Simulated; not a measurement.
# The Mo2NCl2 MXene monolayer under a gate, part 2 of 3

Aim: charge, voltage and capacitance of the Mo2NCl2 MXene monolayer in a field-effect set-up.

Plane-wave DFT, PBE-D3(BJ), built-in PAW.

So far. Step 2 (Relaxing the slab): The lattice constant a goes from 2.953 to 2.961 Å.

**3. Gated layer, added electrons 0, start network**

The slab is cut off from its images along the normal. A charged sheet stands for each gate, the layer takes the opposite charge, and a barrier ahead of the sheet keeps electrons from leaking to it. The uncharged case sets the zero; a dense mesh is needed because few carriers fill a small part of the zone.

The cell differs from the one that the last finished run ended in (c 42.426 → 42.083 Å).

Input file input.yaml:

```yaml
crystal:
  lattice:
    - [2.9607349905, 0.0, 0.0]
    - [-1.4803674953, 2.5640717157, 0.0]
    - [0.0, 0.0, 42.083477607]
  atoms:
    - { symbol: Cl, position: [0.3333333333, 0.6666666667, 0.4241569617] }
    - { symbol: Mo, position: [0.6666666667, 0.3333333333, 0.4674729029] }
    - { symbol: "N", position: [0.0, 0.0, 0.5] }
    - { symbol: Mo, position: [0.3333333333, 0.6666666667, 0.5325270971] }
    - { symbol: Cl, position: [0.6666666667, 0.3333333333, 0.5758430383] }
  periodic: [true, true, false]
  symmetry: { detect: true }
kpoints:
  mp_grid: { grid: [42, 42, 1] }
  band_path:
    path: [[0, 0, 0], [0.5, 0, 0], [0.33333333, 0.33333333, 0], [0, 0, 0]]
    npoints: 16
hamiltonian:
  xc: pbe
  dispersion: d3bj
scf:
  occupations: { method: fermi_dirac, width: 0.05 }
  convergence: { dr2_threshold: 1.0e-10 }
output:
  forces: true
  eigenvalues: true
  dos: { projected: true, e_range: [-3, 3], de: 0.01 }
  write_potential: true
  write_density: true
  volumetric_format: npy
  elf: true
external_charges:
  - { charge: 0, barrier: 10, axis: 3, height: 26.733, sigma: 0.25 }
```

The run is started by

```bash
$ dft run input.yaml --threads 4 --pin off --max-ram 12288MiB --backend cpu --events-out ev --progress --plain --runs-dir out
```

Numbers of over 12 decimals in the logs are rounded to 6 here.

Output:

```text
[...]
Crystal: 5 atoms, lattice volume = 319.478 Å³
Basis set: ecut = 420 eV, 6129 PW (Γ), exchange–correlation on 40×40×576 points (8 copies of the dense FFT grid, shifted against one another)
Bands: 29, of which v1, the nominal top of the filled ones, is band 24 counted from 1 (23 counted from 0)
Symmetry: 6 space group operations
k-points: 169 of 1764 (time reversal used)
[...]
SCF iter   1: F=—  HF=-12458.046177 eV  |F-HF|=—  |Δ(HF+E_count)|=         —  Δρ=5.59e-3  dr2=3.12e-1  ethr=1.77e-3  ⟨swp⟩=15.4  Hψ=42372  notcnv=0
[...]
SCF iter  10: F=-12458.014203 eV  HF=-12458.014203 eV  |F-HF|=3.97e-10  |Δ(HF+E_count)|=   6.53e-9  Δρ=6.22e-8  dr2=9.51e-12  ethr=1.00e-12  ⟨swp⟩=16.3  Hψ=47445  notcnv=0
SCF 1 converged in 10 iterations: F = -12458.014203 eV  dr2 = 9.51e-12
[...]
NSCF: frozen V_eff on 49 k-points
WARN: The output density's exchange-correlation potential varies sharply where the density is thin. Do not read a vacuum level from v_tot or v_xc, or from such a field of the output density. On a cell that repeats whose density bears no net charge and no dipole along the vacuum's axis use v_es (v_loc + v_h of the components); under efield.dipole_correction with no amplitude use v_es + v_field, which holds any externa [...]
SCF converged after 10 iterations
Free energy (F): -12458.014203 eV
[...]
Internal energy: -12457.990123 eV  (E = F + TS)
E sigma→0 (E₀):  -12458.002163 eV
Entropy (-TS):   -0.024081 eV (-4.816 meV/atom)
Fermi energy:    -4.167107 eV
[...]
--- Forces (eV/Å), atoms and charges each counted from 1 ---
  atom   1  Cl     0.00000000     0.00000000    -0.01204114
  atom   2  Mo    -0.00000000    -0.00000000    -0.06128694
  atom   3  N      0.00000000     0.00000000     0.00102139
  atom   4  Mo     0.00000000     0.00000000     0.04685378
  atom   5  Cl    -0.00000000    -0.00000000    -0.03768984
  external charge   1     0.00000000     0.00000000     0.06314187
  max |Σ_I F_I| component, the external charges' with the atoms': 8.75e-7 eV/Å
--- Band table (eV; the first three rows and the last of 169) ---
  k-point 0: bands = [... 20 lower, -6.4069, -5.4377, -5.4377, -4.7108, -4.4092, -4.4092, -3.7034, -3.7034, ... 1 higher]
  k-point 1: bands = [... 20 lower, -6.4363, -5.4464, -5.4206, -4.6992, -4.4115, -4.3948, -3.6984, -3.6956, ... 1 higher]
  k-point 2: bands = [... 20 lower, -6.5158, -5.4816, -5.3757, -4.6747, -4.4165, -4.3530, -3.6833, -3.6640, ... 1 higher]
  k-point 168: bands = [... 20 lower, -5.2952, -4.5877, -4.4824, -4.4816, -3.2563, -3.2555, -2.1108, -1.3440, ... 1 higher]
```

It took 77 s on 4 threads of Arm Neoverse V1, shared host; peak memory 1.4 GiB.

Numbers from this step:

| Property | Result |
| --- | --- |
| energy at zero smearing | -12458.0022 eV |
| potential beyond the upper barrier and gate, less the barrier, from the Fermi level | 4.083 eV |

Running mean over a fixed 2.8 Å (it still follows the layers) of the planar mean; beyond a gate it holds the 10 eV model barrier. Electron's electrostatic potential energy less the Fermi level against z:

```csv
z (Å),electron's electrostatic potential energy less the Fermi level (eV)
4,4.25
6,4.25
8,4.25
10,4.25
12,4.25
14,4.25
16,2.95
18,-7.04
20,-12.8
22,-12.9
24,-7.76
26,4.88
28,13.5
30,14.1
32,14.1
34,14.1
36,14.1
38,14.1
```

The density of states has structure finer than the step of the table below, so its rows give means over 0.1 eV, whole bins alone (the curve runs from -3 to 1.99 eV). Peaks (eV: height): -1.51: 4.04, -0.35: 5.50, -0.23: 9.21, 1.09: 7.67, 1.26: 7.20, 1.69: 6.17, 1.95: 5.78.

The density of states by energy, zero at the Fermi level; means over each step:

energy (eV), density of states (states/eV a cell) and a bar from the least value:
```
     -2.9       1.70 ######
     -2.8       2.12 #########
     -2.7       2.15 #########
     -2.6       1.59 ######
     -2.5       1.35 ####
     -2.4       1.21 ###
     -2.3       1.12 ###
     -2.2       0.64 
     -2.1       0.83 #
     -2.0       0.96 ##
     -1.9       1.21 ###
     -1.8       1.93 ########
     -1.7       2.48 ###########
     -1.6       2.74 ############
     -1.5       3.24 ###############
     -1.4       2.31 ##########
     -1.3       2.04 ########
     -1.2       1.99 ########
     -1.1       2.61 ############
     -1.0       2.52 ###########
     -0.9       2.80 #############
     -0.8       2.25 ##########
     -0.7       1.69 ######
     -0.6       1.27 ####
     -0.5       2.41 ##########
     -0.4       2.93 ##############
     -0.3       5.51 #############################
     -0.2       5.36 ############################
     -0.1       3.27 ################
      0.0       2.80 #############
      0.1       2.56 ###########
      0.2       2.41 ##########
      0.3       2.29 ##########
      0.4       2.19 #########
      0.5       3.60 #################
      0.6       3.41 ################
      0.7       3.20 ###############
      0.8       3.30 ################
      0.9       3.92 ###################
      1.0       5.19 ###########################
      1.1       5.72 ##############################
      1.2       4.65 ########################
      1.3       5.01 ##########################
      1.4       3.68 ##################
      1.5       2.83 #############
      1.6       3.36 ################
      1.7       4.78 ########################
      1.8       2.27 ##########
      1.9       2.61 ############
```

Projected DOS per atom over height of the atomic layer and energy from the Fermi level. Layers: Cl Mo N Mo Cl from below.

Ten even steps from '_' (0.05 states/eV) to '@' (2.07 states/eV), each cell a mean:
```
__++..++__
__##__##__
__**__**__
..@@__@@__
..@@__@@..
__**__**__
__**__**__
__==__==__
__++__++__
..%%..%%..
__**..**__
__::__::__
__==__==__
__==__==__
__--__--__
__++..++__
__--__--__
__..__..__
__..__..__
__..__..__
..::__::..
..::__::..
```
Columns: height of the atomic layer (Å) from 17.9 to 24.2 (not evenly spaced); rows upwards: energy from the Fermi level (eV) from -2.98 to 1.97.

The electronic bands at the labelled points (eV, zero at the Fermi level):

```csv
point,band 21,band 22,band 23,band 24,band 25,band 26,band 27,band 28
Γ,-2.24,-1.27,-1.27,-0.54,-0.24,-0.24,0.46,0.46
halfway,-3.21,-1.57,-0.62,-0.22,-0.10,0.61,0.94,1.92
M,-3.42,-1.77,1.10,1.12,1.80,1.83,2.10,2.51
halfway,-2.61,-1.11,0.49,0.65,1.29,1.34,2.06,2.38
K,-1.13,-0.42,-0.32,-0.31,0.91,0.91,2.06,2.82
halfway,-2.24,-1.92,-1.06,-0.23,0.83,0.97,1.02,2.12
Γ,-2.24,-1.27,-1.27,-0.54,-0.24,-0.24,0.46,0.46
```

Force by atom:

| atom | x (eV/Å) | y (eV/Å) | z (eV/Å) | size |
| --- | --- | --- | --- | --- |
| Cl1 | 0.0000 | 0.0000 | -0.0120 | 0.0120 |
| Mo2 | 0.0000 | 0.0000 | -0.0613 | 0.0613 |
| N3 | 0.0000 | 0.0000 | 0.0010 | 0.0010 |
| Mo4 | 0.0000 | 0.0000 | 0.0469 | 0.0469 |
| Cl5 | 0.0000 | 0.0000 | -0.0377 | 0.0377 |

Electrostatic potential energy in the ca plane at fractional y = 0.333, with atoms of Mo and Cl within 0.2 Å of it. With pseudopotentials it is smooth inside the atoms' cores, unlike the true potential.

Values in eV, 5 rows by 16 columns, each cell a mean:
```
  0   0   0   0  -1  -3 -15 -49 -17  -6  -8 -23 -26  -1   5  10
  0   0   0   0   0  -2 -23 -61 -27  -4  -5 -40 -44  -2   5  10
  0   0   0   0  -1  -3 -15 -49 -17  -6  -8 -23 -26  -1   5  10
  0   0   0   0  -1  -9  -7 -11  -6 -12 -20  -6  -3   0   5  10
  0   0   0   0  -1  -9  -7 -11  -6 -12 -20  -6  -3   0   5  10
```
Columns run along c (16.0 Å, from fractional 0.29 to 0.67 of the cell; values clipped at the 3rd and 97th percentile), rows up along a (3.0 Å). Atoms in or near the plane, at fractional coordinates: Mo at (0.47, 0.67), Cl at (0.58, 0.67).

Valence density in the ca plane at fractional y = 0.333, with atoms of Mo and Cl within 0.2 Å of it. It is the smooth field of the valence electrons, not physical close to the nuclei.

Ten steps, logarithmic in the rise over the least value, from '0' (0.0 e/Å³) to '9' (6.5 e/Å³), each cell a mean:
```
00000000000002333346875433344345665420000000
00000000000001123369997432233356666521000000
00000000000000122479998532233356546531000000
00000000000001223368997432333346666520000000
00000000000012344346775433344445665310000000
00000000000013455434444444455433433200000000
00000000000013455433334455566533322100000000
00000000000012455434444444455433443210000000
```
Columns run along c (16.0 Å, from fractional 0.29 to 0.67 of the cell), rows up along a (3.0 Å). Atoms in or near the plane, at fractional coordinates: Mo at (0.47, 0.67), Cl at (0.58, 0.67).

ELF in the ca plane at fractional y = 0.333, with atoms of Mo and Cl within 0.2 Å of it. It is the smooth field of the valence electrons, not physical close to the nuclei.

Ten even steps from '0' (0.00) to '9' (0.88), each cell a mean:
```
00000000000000000245532377423222223799997410
00000000000000000001113777731112325886998620
00000000000000000000114855851113336863899620
00000000000000000012223677731112325887998520
00000000000000001356642366323322322699986310
00000000000000013689974222246522432245532000
00000000000000014799984232357622552111100000
00000000000000013688873232246522431366642100
```
Columns run along c (16.0 Å, from fractional 0.26 to 0.64 of the cell), rows up along a (3.0 Å). Atoms in or near the plane, at fractional coordinates: Mo at (0.47, 0.67), Cl at (0.58, 0.67).

There is no gap.

**4. Gated layer, added electrons 1×10¹³ per cm², start atoms**

input.yaml, the sections that differ from step 3:

```yaml
total_charge: -0.007592
kpoints:
  mp_grid: { grid: [42, 42, 1] }
output:
  forces: true
  eigenvalues: true
  write_potential: true
  write_density: true
  volumetric_format: npy
external_charges:
  - { charge: 0, barrier: 10, axis: 3, height: 26.733, sigma: 0.25 }
  - { charge: 0.007592, axis: 3, height: 28.233, sigma: 0.33 }
# crystal, hamiltonian, scf: as in step 3
```

Output:

```text
[...]
Crystal: 5 atoms, lattice volume = 319.478 Å³
Basis set: ecut = 420 eV, 6129 PW (Γ), exchange–correlation on 40×40×576 points (8 copies of the dense FFT grid, shifted against one another)
Bands: 29, of which v1, the nominal top of the filled ones, is band 24 counted from 1 (23 counted from 0)
Symmetry: 6 space group operations
k-points: 169 of 1764 (time reversal used)
[...]
SCF iter   1: F=—  HF=-12462.267287 eV  |F-HF|=—  |Δ(HF+E_count)|=         —  Δρ=6.35e-2  dr2=1.78e1  ethr=3.10e-3  ⟨swp⟩=16.5  Hψ=43304  notcnv=0
[...]
SCF iter  12: F=-12458.043156 eV  HF=-12458.043156 eV  |F-HF|=4.77e-9  |Δ(HF+E_count)|=   7.48e-9  Δρ=2.26e-7  dr2=7.74e-11  ethr=1.00e-12  ⟨swp⟩=15.8  Hψ=56924  notcnv=0
SCF 1 converged in 12 iterations: F = -12458.043156 eV  dr2 = 7.74e-11
[...]
SCF converged after 12 iterations
Free energy (F): -12458.043156 eV
[...]
Internal energy: -12458.019155 eV  (E = F + TS)
E sigma→0 (E₀):  -12458.031155 eV
Entropy (-TS):   -0.024000 eV (-4.800 meV/atom)
Fermi energy:    -3.881556 eV
[...]
--- Forces (eV/Å), atoms and charges each counted from 1 ---
  atom   1  Cl     0.00000000     0.00000000    -0.01275657
  atom   2  Mo    -0.00000000    -0.00000000    -0.06314319
  atom   3  N      0.00000000     0.00000000     0.01157978
  atom   4  Mo     0.00000000     0.00000000     0.01297431
  atom   5  Cl    -0.00000000    -0.00000000    -0.01393986
  external charge   1     0.00000000     0.00000000     0.06597221
  external charge   2     0.00000000     0.00000000    -0.00068623
  max |Σ_I F_I| component, the external charges' with the atoms': 4.33e-7 eV/Å
--- Band table (eV; the first three rows and the last of 169) ---
  k-point 0: bands = [... 20 lower, -6.1296, -5.1537, -5.1537, -4.4268, -4.1241, -4.1241, -3.4209, -3.4209, ... 1 higher]
  k-point 1: bands = [... 20 lower, -6.1589, -5.1625, -5.1367, -4.4152, -4.1265, -4.1098, -3.4159, -3.4131, ... 1 higher]
  k-point 2: bands = [... 20 lower, -6.2380, -5.1982, -5.0919, -4.3910, -4.1317, -4.0680, -3.4009, -3.3812, ... 1 higher]
  k-point 168: bands = [... 20 lower, -5.0130, -4.3066, -4.2014, -4.1960, -2.9737, -2.9700, -1.8275, -1.0640, ... 1 higher]
```

Elapsed: 81 s, on 4 threads; peak memory 1.4 GiB; 5.4 min of CPU time.

This step gave:

- energy at zero smearing: -12458.0312 eV
- potential beyond the upper barrier and gate, less the barrier, from the Fermi level: 3.511 eV

Force by atom:

| atom | x (eV/Å) | y (eV/Å) | z (eV/Å) | size |
| --- | --- | --- | --- | --- |
| Cl1 | 0.0000 | 0.0000 | -0.0128 | 0.0128 |
| Mo2 | 0.0000 | 0.0000 | -0.0631 | 0.0631 |
| N3 | 0.0000 | 0.0000 | 0.0116 | 0.0116 |
| Mo4 | 0.0000 | 0.0000 | 0.0130 | 0.0130 |
| Cl5 | 0.0000 | 0.0000 | -0.0139 | 0.0139 |

Against the uncharged case this takes +0.57 V.

**5. Gated layer, added electrons 2×10¹³ per cm², start atoms**

Changes to input.yaml since step 4:

```diff
@@ -13,3 +13,3 @@
   symmetry: { detect: true }
-total_charge: -0.007592
+total_charge: -0.015183
 kpoints:
@@ -30,2 +30,2 @@
   - { charge: 0, barrier: 10, axis: 3, height: 26.733, sigma: 0.25 }
-  - { charge: 0.007592, axis: 3, height: 28.233, sigma: 0.33 }
+  - { charge: 0.015183, axis: 3, height: 28.233, sigma: 0.33 }
```

Output:

```text
[...]
Crystal: 5 atoms, lattice volume = 319.478 Å³
Basis set: ecut = 420 eV, 6129 PW (Γ), exchange–correlation on 40×40×576 points (8 copies of the dense FFT grid, shifted against one another)
Bands: 29, of which v1, the nominal top of the filled ones, is band 24 counted from 1 (23 counted from 0)
Symmetry: 6 space group operations
k-points: 169 of 1764 (time reversal used)
[...]
--- Band table (eV; the first three rows and the last of 169) ---
  k-point 0: bands = [... 20 lower, -5.8533, -4.8706, -4.8706, -4.1438, -3.8399, -3.8399, -3.1395, -3.1395, ... 1 higher]
  k-point 1: bands = [... 20 lower, -5.8824, -4.8796, -4.8537, -4.1323, -3.8424, -3.8257, -3.1345, -3.1316, ... 1 higher]
  k-point 2: bands = [... 20 lower, -5.9612, -4.9157, -4.8091, -4.1082, -3.8478, -3.7840, -3.1194, -3.0995, ... 1 higher]
  k-point 168: bands = [... 20 lower, -4.7318, -4.0265, -3.9214, -3.9115, -2.6921, -2.6855, -1.5453, -0.7869, ... 1 higher]
[key lines of the parts left out:]
SCF converged after 12 iterations
Free energy (F): -12458.068028 eV
Fermi energy:    -3.597007 eV
```

The job ended after 82 s (4 threads; peak memory 1.4 GiB; 5.4 min of CPU time).

Against the uncharged case this takes +1.14 V.

**6. Gated layer, added electrons 4×10¹³ per cm², start atoms**

Changes to input.yaml since step 5:

```diff
@@ -13,3 +13,3 @@
   symmetry: { detect: true }
-total_charge: -0.015183
+total_charge: -0.030366
 kpoints:
@@ -30,2 +30,2 @@
   - { charge: 0, barrier: 10, axis: 3, height: 26.733, sigma: 0.25 }
-  - { charge: 0.015183, axis: 3, height: 28.233, sigma: 0.33 }
+  - { charge: 0.030366, axis: 3, height: 28.233, sigma: 0.33 }
```

Output:

```text
[...]
Crystal: 5 atoms, lattice volume = 319.478 Å³
Basis set: ecut = 420 eV, 6129 PW (Γ), exchange–correlation on 40×40×576 points (8 copies of the dense FFT grid, shifted against one another)
Bands: 29, of which v1, the nominal top of the filled ones, is band 24 counted from 1 (23 counted from 0)
Symmetry: 6 space group operations
k-points: 169 of 1764 (time reversal used)
[...]
--- Band table (eV; the first three rows and the last of 169) ---
  k-point 0: bands = [... 20 lower, -5.3035, -4.3074, -4.3074, -3.5809, -3.2748, -3.2748, -2.5796, -2.5796, ... 1 higher]
  k-point 1: bands = [... 20 lower, -5.3323, -4.3168, -4.2907, -3.5695, -3.2773, -3.2605, -2.5745, -2.5715, ... 1 higher]
  k-point 2: bands = [... 20 lower, -5.4103, -4.3537, -4.2465, -3.5457, -3.2831, -3.2190, -2.5593, -2.5390, ... 1 higher]
  k-point 168: bands = [... 20 lower, -4.1726, -3.4691, -3.3645, -3.3455, -2.1319, -2.1195, -0.9840, -0.2357, ... 1 higher]
[key lines of the parts left out:]
SCF converged after 13 iterations
Free energy (F): -12458.105608 eV
Fermi energy:    -3.030951 eV
```

Run time: 82 s. Hardware: 4 threads; peak memory 1.4 GiB.

Against the uncharged case this takes +2.27 V.

**7. Gated layer, added electrons 7×10¹³ per cm², start atoms**

Changes to input.yaml since step 6:

```diff
@@ -13,3 +13,3 @@
   symmetry: { detect: true }
-total_charge: -0.030366
+total_charge: -0.053141
 kpoints:
@@ -30,2 +30,2 @@
   - { charge: 0, barrier: 10, axis: 3, height: 26.733, sigma: 0.25 }
-  - { charge: 0.030366, axis: 3, height: 28.233, sigma: 0.33 }
+  - { charge: 0.053141, axis: 3, height: 28.233, sigma: 0.33 }
```

Output:

```text
[...]
Crystal: 5 atoms, lattice volume = 319.478 Å³
Basis set: ecut = 420 eV, 6129 PW (Γ), exchange–correlation on 40×40×576 points (8 copies of the dense FFT grid, shifted against one another)
Bands: 29, of which v1, the nominal top of the filled ones, is band 24 counted from 1 (23 counted from 0)
Symmetry: 6 space group operations
k-points: 169 of 1764 (time reversal used)
[...]
--- Band table (eV; the first three rows and the last of 169) ---
  k-point 0: bands = [... 20 lower, -4.4866, -3.4709, -3.4709, -2.7451, -2.4355, -2.4355, -1.7479, -1.7479, ... 1 higher]
  k-point 1: bands = [... 20 lower, -4.5149, -3.4808, -3.4545, -2.7340, -2.4381, -2.4213, -1.7428, -1.7397, ... 1 higher]
  k-point 2: bands = [... 20 lower, -4.5918, -3.5189, -3.4108, -2.7106, -2.4446, -2.3800, -1.7275, -1.7066, ... 1 higher]
  k-point 168: bands = [... 20 lower, -3.3425, -2.6411, -2.5375, -2.5049, -1.3001, -1.2790, -0.1505, 0.5824, ... 1 higher]
[key lines of the parts left out:]
SCF converged after 13 iterations
Free energy (F): -12458.131804 eV
Fermi energy:    -2.190370 eV
```

The job ended after 82 s (4 threads; peak memory 1.4 GiB).

Against the uncharged case this takes +3.96 V.

**8. Gated layer, added electrons 11×10¹³ per cm², start atoms**

Changes to input.yaml since step 7:

```diff
@@ -13,3 +13,3 @@
   symmetry: { detect: true }
-total_charge: -0.053141
+total_charge: -0.083507
 kpoints:
@@ -30,2 +30,2 @@
   - { charge: 0, barrier: 10, axis: 3, height: 26.733, sigma: 0.25 }
-  - { charge: 0.053141, axis: 3, height: 28.233, sigma: 0.33 }
+  - { charge: 0.083507, axis: 3, height: 28.233, sigma: 0.33 }
```

Output:

```text
[...]
Crystal: 5 atoms, lattice volume = 319.478 Å³
Basis set: ecut = 420 eV, 6129 PW (Γ), exchange–correlation on 40×40×576 points (8 copies of the dense FFT grid, shifted against one another)
Bands: 29, of which v1, the nominal top of the filled ones, is band 24 counted from 1 (23 counted from 0)
Symmetry: 6 space group operations
k-points: 169 of 1764 (time reversal used)
[...]
--- Band table (eV; the first three rows and the last of 169) ---
  k-point 0: bands = [... 20 lower, -3.4146, -2.3738, -2.3738, -1.6496, -1.3351, -1.3351, -0.6573, -0.6573, ... 1 higher]
  k-point 1: bands = [... 20 lower, -3.4422, -2.3844, -2.3578, -1.6388, -1.3379, -1.3210, -0.6522, -0.6490, ... 1 higher]
  k-point 2: bands = [... 20 lower, -3.5174, -2.4241, -2.3148, -1.6161, -1.3451, -1.2800, -0.6367, -0.6153, ... 1 higher]
  k-point 168: bands = [... 20 lower, -2.2548, -1.5552, -1.4533, -1.4031, -0.2097, -0.1772, 0.9419, 1.6545, ... 1 higher]
[key lines of the parts left out:]
SCF converged after 13 iterations
Free energy (F): -12458.111201 eV
Fermi energy:    -1.088379 eV
```

Wall time 82 s (4 threads); peak memory 1.4 GiB.

Against the uncharged case this takes +6.16 V.

(Continued in part 3 of 3.)

[Logs are printed without paths, hosts, clocks, repeated set-up lines and the standing remarks that a program may print on its own settings, such as how far it seeks lower states.]

[Hosts, paths, dates, database ids (printed as entryN), source tags and the programs' standing remarks are cut or masked in the printed files.]

[Maps of the electrostatic potential energy from the program leave out the sawtooth potential of an applied field or a dipole correction, so their vacuum need not be flat; planar profiles and work functions include it.]
